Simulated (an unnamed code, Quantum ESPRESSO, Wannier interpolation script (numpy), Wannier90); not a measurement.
# Spin Hall response of honeycomb sheet of Sb

Wanted: a Wannier model of honeycomb sheet of Sb with spin–orbit coupling and its spin Hall conductivity.

Program: the unnamed code. Level of theory: PBE, plane waves, spinors with spin–orbit coupling; Wannier interpolation. Results are calculated unless marked as measured.

## (1) Starting point

The cell holds 2 atoms: 2 Sb. Cell: a = 4.054 Å, b = 4.054 Å, c = 14.500 Å, α = 90.0°, β = 90.0°, γ = 120.0°. own sheet built from covalent radii, 13 A of vacuum; start for a relaxation. Vacuum lies along c.

 

## (2) Coarse relaxation

The built sheet is only a guess, so atoms and in-plane cell are relaxed first, cheaply: no spin–orbit coupling and a coarse mesh. The height of the cell is held.

input.yaml reads:

```yaml
crystal:
  lattice:
    - [4.054035, 0.0, 0.0]
    - [-2.027018, 3.510897, 0.0]
    - [0.0, 0.0, 14.5]
  atoms:
    - { symbol: Sb, position: [0.33333333, 0.66666667, 0.55172414] }
    - { symbol: Sb, position: [0.66666667, 0.33333333, 0.44827586] }
kpoints:
  mp_grid: { grid: [5, 5, 1] }
scf:
  occupations: { method: fermi_dirac, width: 0.05 }
  max_iter: 100
hamiltonian:
  xc: pbe
relax:
  adjacent_minimum: "off"
  f_tol: 0.05
  max_steps: 40
  cell: { fix: [c, alpha, beta] }
```

Started as:

```console
> dft run input.yaml --threads 4 --pin off --max-ram 10240MiB --backend cpu --events-out ev --progress --plain --runs-dir out
```

Numbers of over 12 decimals in the logs are rounded to 6 here.

Log:

```text
Engine: dft, aarch64-unknown-linux-gnu
Pseudopotentials: kind: paw
Pseudopotential: Sb, paw, valence charge 15, recommended cutoff 420 eV (normal), Sb.paw
Functional definition: PBE
  parameter kappa = 0.804
  parameter beta = 0.066725
  exchange = pbe_x(kappa = kappa, mu = beta*pi^2/3)
  correlation = pbe_c(beta = beta)
Crystal: 2 atoms, lattice volume = 206.383 Å³
[...]
--- Relaxed structure (4 steps of the walk, 3 accepted, 1 SCFs on fresh bases) ---
  F+E_penalty+E_count = -12968.77801407 eV   max|allowed force component| = 2.862e-2 eV/Å   (the final SCF, on the basis selected at the relaxed cell)
  cell:  # Å, volume = 214.6882 Å³
    - [4.134802, 2.944263310556366e-7, 0]
    - [-2.067401, 3.580844, 0]
    - [0, 0, 14.5]
  atoms:
    - { symbol: Sb, position: [0.333333, 0.666667, 0.556200] }
    - { symbol: Sb, position: [0.666667, 0.333333, 0.443800] }
[key lines of the parts left out:]
SCF converged after 5 iterations
Free energy (F): -12968.778014 eV
Fermi energy:    -0.150996 eV
P = ⅓ Tr σ = 0.0029 GPa (0.029 kbar)
```

Wall time 1.7 s (4 threads of Arm Neoverse V2, shared host); peak memory 0.42 GiB.

Relaxation path:

```
step  energy less that of the first step (eV)  largest force component (eV/Å)  pressure (GPa)  volume (Å³)
   1                                   0.0000                          1.5438            1.68       206.38
   2                                   0.1347                          1.9484           -1.24       208.67
   3                                  -0.1302                          0.2265           -0.11       213.73
   4                                  -0.1334                          0.0285            0.01       214.69
  5*                                  -0.1339                          0.0286            0.00       214.69
```

Relaxation steps marked * repeat the geometry before them on a plane-wave basis chosen anew for their cell, so energy and pressure can jump there. Relaxation step 2 was tried and not accepted.

Forces are held to the 12 operations that the run works with; a distortion that breaks them can't arise in this run.

```
cell as run  before  after  change
      a (Å)   4.054  4.135  +2.0 %
      b (Å)   4.054  4.135  +2.0 %
```

The atoms that moved most (Å, along periodic axes as changes of fractional coordinates times the final cell, across vacuum about the mean position):

```
atom     dx     dy      dz  length
 Sb1  0.000  0.000   0.065   0.065
 Sb2  0.000  0.000  -0.065   0.065
```

The relaxed structure:

```xyz
2
Lattice="4.1348 0.0000 0.0000 -2.0674 3.5808 0.0000 0.0000 0.0000 14.5000" Properties=species:S:1:pos:R:3
Sb    0.0000    2.3872    8.0649
Sb    2.0674    1.1936    6.4351
```

## (3) Relaxation

A finer mesh and a tighter force limit carry the relaxation on; a new start also renews the basis for the changed cell.

input.yaml reads:

```yaml
crystal:
  lattice:
    - [4.1348022659, 2.944e-07, 0.0]
    - [-2.0674013879, 3.5808436547, 0.0]
    - [0.0, 0.0, 14.5]
  atoms:
    - { symbol: Sb, position: [0.3333333333, 0.6666666667, 0.5561996946] }
    - { symbol: Sb, position: [0.6666666667, 0.3333333333, 0.4438003054] }
kpoints:
  mp_grid: { grid: [7, 7, 1] }
scf:
  occupations: { method: fermi_dirac, width: 0.05 }
  max_iter: 100
hamiltonian:
  xc: pbe
relax:
  adjacent_minimum: "off"
  f_tol: 0.01
  max_steps: 60
  cell: { fix: [c, alpha, beta] }
```

Log:

```text
[...]
Crystal: 2 atoms, lattice volume = 214.688 Å³
Basis set: ecut = 420 eV, 4129 PW (Γ), exchange–correlation on 60×60×200 points (8 copies of the dense FFT grid, shifted against one another)
Bands: 19, of which v1, the nominal top of the filled ones, is band 15 counted from 1 (14 counted from 0)
Symmetry: 12 space group operations
[...]
k-points: 8 of 49
[...]
0.000000       0.000118      -0.000000
        0.000000       0.000000      -0.000376
  P = ⅓ Tr σ = -0.0000 GPa (-0.000 kbar)
--- Relaxed structure (4 steps of the walk, 3 accepted, 1 SCFs on fresh bases) ---
[...]
cell:  # Å, volume = 213.9105 Å³
    - [4.127306, 2.9386175095674024e-7, 0]
    - [-2.063653, 3.574352, 0]
    - [0, 0, 14.5]
  atoms:
    - { symbol: Sb, position: [0.333333, 0.666667, 0.556243] }
    - { symbol: Sb, position: [0.666667, 0.333333, 0.443757] }
[key lines of the parts left out:]
SCF converged after 5 iterations
Free energy (F): -12968.814693 eV
Fermi energy:    -0.210595 eV
```

Run time: 1.9 s. Hardware: 4 threads; peak memory 0.45 GiB; 6.4 s of CPU time.

Relaxation path:

```
step  energy less that of the first step (eV)  largest force component (eV/Å)  pressure (GPa)  volume (Å³)
   1                                   0.0000                          0.0123           -0.04       214.69
   2                                  -0.0001                          0.0121            0.00       214.09
   3                                  -0.0002                          0.0169            0.00       213.71
   4                                  -0.0002                          0.0000            0.00       213.91
  5*                                  -0.0001                          0.0000            0.00       213.91
```

Relaxation steps marked * repeat the geometry before them on a plane-wave basis chosen anew for their cell, so energy and pressure can jump there. Relaxation step 3 was tried and not accepted.

The run keeps the 12 symmetry operations that it works with, so distortions that break them were not tested.

```
cell as run  before  after  change
      a (Å)   4.135  4.127  -0.2 %
      b (Å)   4.135  4.127  -0.2 %
```

Final coordinates:

```cif
data_structure
_symmetry_space_group_name_H-M 'P 1'
_symmetry_Int_Tables_number 1
_cell_length_a 4.1273
_cell_length_b 4.1273
_cell_length_c 14.5000
_cell_angle_alpha 90.000
_cell_angle_beta 90.000
_cell_angle_gamma 120.000
_cell_volume 213.91
loop_
_atom_site_label
_atom_site_type_symbol
_atom_site_fract_x
_atom_site_fract_y
_atom_site_fract_z
_atom_site_occupancy
Sb1 Sb 0.33333 0.66667 0.55624 1
Sb2 Sb 0.66667 0.33333 0.44376 1
```

## (4) The state with spin–orbit coupling

Without spin–orbit coupling the spin Hall conductivity of a non-magnetic crystal vanishes, so the run uses two-component states. It also sets the energy scale for the windows of the Wannier step. A path through the zone is solved too, as a test for the model.

input.yaml reads:

```yaml
crystal:
  lattice:
    - [4.1273064121, 2.939e-07, 0.0]
    - [-2.0636534606, 3.5743520552, 0.0]
    - [0.0, 0.0, 14.5]
  atoms:
    - { symbol: Sb, position: [0.3333333333, 0.6666666667, 0.5562429193] }
    - { symbol: Sb, position: [0.6666666667, 0.3333333333, 0.4437570807] }
kpoints:
  mp_grid: { grid: [6, 6, 1] }
  band_path:
    path:
      - [0.0, 0.0, 0.0]
      - [0.5, 0.0, 0.0]
      - [0.3333333333, 0.3333333333, 0.0]
      - [0.0, 0.0, 0.0]
    npoints: 15
scf:
  occupations: { method: fermi_dirac, width: 0.05 }
  n_extra_bands: 8
  max_iter: 120
hamiltonian:
  xc: pbe
magnetization:
  noncollinear: true
  spin_orbit: true
output:
  write_bands: true
  eigenvalues: true
checkpoint:
  write: ck
```

Log:

```text
[...]
non-collinear run that drives no moment, with spin-orbit: no starting moment large enough to seed its density (crystal.atoms[].spin), no starting occupations that ask for one, no magnetisation constraint and no magnetic field, so the semilocal B_xc is pinned to zero
Crystal: 2 atoms, lattice volume = 213.910 Å³
Basis set: ecut = 420 eV, 4105 PW (Γ)
Bands: 38, of which v1, the nominal top of the filled ones, is band 30 counted from 1 (29 counted from 0)
Symmetry: 12 space group operations + 12 with time reversal
[...]
k-points: 7 of 36
Projection manifold: j_resolved (fully-relativistic pseudo-atomic orbitals)
[...]
SCF iter   1: F=—  HF=-12973.661193 eV  |F-HF|=—  |Δ(HF+E_count)|=         —  Δρ=1.05e-2  dr2=2.42e-1  dr2_m=0.00e0 (ungated)  ethr=7.91e-4  |M|=0.00e0 ∫|m|=0.00e0 μB  |m|>n=0.0e0 m-floor=0.0e0 τ_xc=0.0e0  β_m=0.30  ⟨swp⟩=1.7  Hψ=1020  notcnv=0
[...]
spin=Noncollinear: Resta preconditioning applied to the charge; magnetization (m_x, m_y, m_z) channels mix plain (no charge-response kernel on spin).
SCF iter   2: F=—  HF=-12973.644048 eV  |F-HF|=—  |Δ(HF+E_count)|=   1.71e-2  Δρ=7.66e-3  dr2=1.28e-1  dr2_m=0.00e0 (ungated)  ethr=7.91e-4  |M|=0.00e0 ∫|m|=0.00e0 μB  |m|>n=0.0e0 m-floor=0.0e0 τ_xc=0.0e0  β_m=0.65  ⟨swp⟩=1.4  Hψ=136  notcnv=0
[...]
SCF iter   7: F=-12973.629400 eV  HF=-12973.629400 eV  |F-HF|=1.84e-8  |Δ(HF+E_count)|=   3.98e-7  Δρ=2.44e-6  dr2=1.05e-8  dr2_m=0.00e0 (ungated)  ethr=3.33e-10  |M|=0.00e0 ∫|m|=0.00e0 μB  |m|>n=0.0e0 m-floor=0.0e0 τ_xc=0.0e0  ⟨swp⟩=9.0  Hψ=469  notcnv=0
SCF 1 converged in 7 iterations: F = -12973.629400 eV  dr2 = 1.05e-8
[...]
NSCF: frozen V_eff on 46 k-points
SCF converged after 7 iterations
Magnetization: |M| = 0.0000 μB,  M = (+0.0000, +0.0000, +0.0000) μB
Absolute magnetization: 0.0000 μB (∫|m|)
  site 0: m = (+0.0000, +0.0000, +0.0000) μB, |m| = 0.0000 μB  (R = 1.19 Å)
  site 1: m = (+0.0000, +0.0000, +0.0000) μB, |m| = 0.0000 μB  (R = 1.19 Å)
Free energy (F): -12973.629400 eV
[...]
Internal energy: -12973.629396 eV  (E = F + TS)
E sigma→0 (E₀):  -12973.629398 eV
Entropy (-TS):   -0.000004 eV (-0.002 meV/atom)
Fermi energy:    -0.088143 eV
[...]
--- Band table (eV; the first three rows and the last of 7) ---
  k-point 0: bands = [... 26 lower, -0.9070, -0.9070, -0.5693, -0.5693, 0.6798, 0.6798, 1.7445, 1.7445, ... 4 higher]
  k-point 1: bands = [... 26 lower, -1.5361, -1.5361, -1.1297, -1.1297, 0.9243, 0.9243, 2.3473, 2.3473, ... 4 higher]
  k-point 2: bands = [... 26 lower, -2.1861, -2.1861, -1.5696, -1.5696, 0.4829, 0.4829, 2.2570, 2.2570, ... 4 higher]
  k-point 6: bands = [... 26 lower, -2.6940, -2.6940, -2.5149, -2.5149, 0.7226, 0.7226, 2.7015, 2.7015, ... 4 higher]
```

Wall time 10 s (4 threads); peak memory 0.86 GiB; 39 s of CPU time.

The column dr2 measures how far the density is from self-consistency, as an energy; F and HF (Harris–Foulkes) agree once it is small.

Read from the output:

```yaml
fermi_energy: -0.08814 eV
gap_the_smaller_of_mesh_and_path: 1.034 eV
```

The run, held to time reversal, converged; its Fermi energy lies at -0.09 eV on this program's zero.

## (5) Topological invariants

The run restarts from the converged density, follows the filled states over planes of the zone, and reads parities where the symmetry of the state allows it.

input.yaml, the sections that differ from step 4:

```yaml
kpoints:
  mp_grid: { grid: [6, 6, 1] }
checkpoint:
  read: ck
output:
  topological_invariants: true
# crystal, scf, hamiltonian, magnetization: as in step 4
```

Log:

```text
[...]
Crystal: 2 atoms, lattice volume = 213.910 Å³
Basis set: ecut = 420 eV, 4105 PW (Γ)
Bands: 38, of which v1, the nominal top of the filled ones, is band 30 counted from 1 (29 counted from 0)
Symmetry: 12 space group operations + 12 with time reversal
[...]
k-points: 7 of 36
[...]
--- Topological invariants of the lowest 30 bands, as many as the electrons (of this functional, at the state reached) ---
  two sampled axes: the sheet's index is ν = 0
  bands 30 and 31 are separated throughout the plane, as estimated from the states at the SCF's k-points
  smallest direct gap kept (no minimum is searched for): 1.2492 eV, known to 1.7e-4 eV, at k = (0.0000, 0.0000, 0.0000) in reciprocal vectors
  plane       ν
  k3 = 0      0
[key lines of the parts left out:]
Converged-ψ floor refinement (derivative, response, wavefunction or occupation consumer): ⟨swp⟩=7.1  Hψ=1094  notcnv=0
SCF converged after 3 iterations
Magnetization: |M| = 0.0000 μB,  M = (+0.0000, +0.0000, +0.0000) μB
Free energy (F): -12973.629400 eV
Fermi energy:    -0.088154 eV
```

It took 9.1 s on 4 threads; peak memory 0.91 GiB; 35 s of CPU time.

Planes of the zone:

```
normal   place  result
    b3  centre   ν = 0
```

Odd-parity filled bands at the time-reversal-invariant points:

```
              k  odd bands
(0.0, 0.0, 0.0)         12
(0.0, 0.5, 0.0)         16
(0.5, 0.0, 0.0)         16
(0.5, 0.5, 0.0)         16
```

The Z₂ index is 0: no edge states are protected by time reversal.

[end of part 1 of 2]

[Logs and program files are shortened in this print: banners, set-up blocks, solver, clock and traceback lines can be left out without a mark of their own.]

[Logs are printed without paths, hosts, clocks, repeated set-up lines and the standing remarks that a program may print on its own settings, such as how far it seeks lower states.]

[Hosts, paths, dates, database ids (printed as entryN), source tags and the programs' standing remarks are cut or masked in the printed files.]

[Where a cell is said to come from a database of computed structures, the database is the Materials Project.]

[Lattice constants of own cells that a recipe calls measured were typed without a cited source.]

[This study's Quantum ESPRESSO runs used version 7.5.]
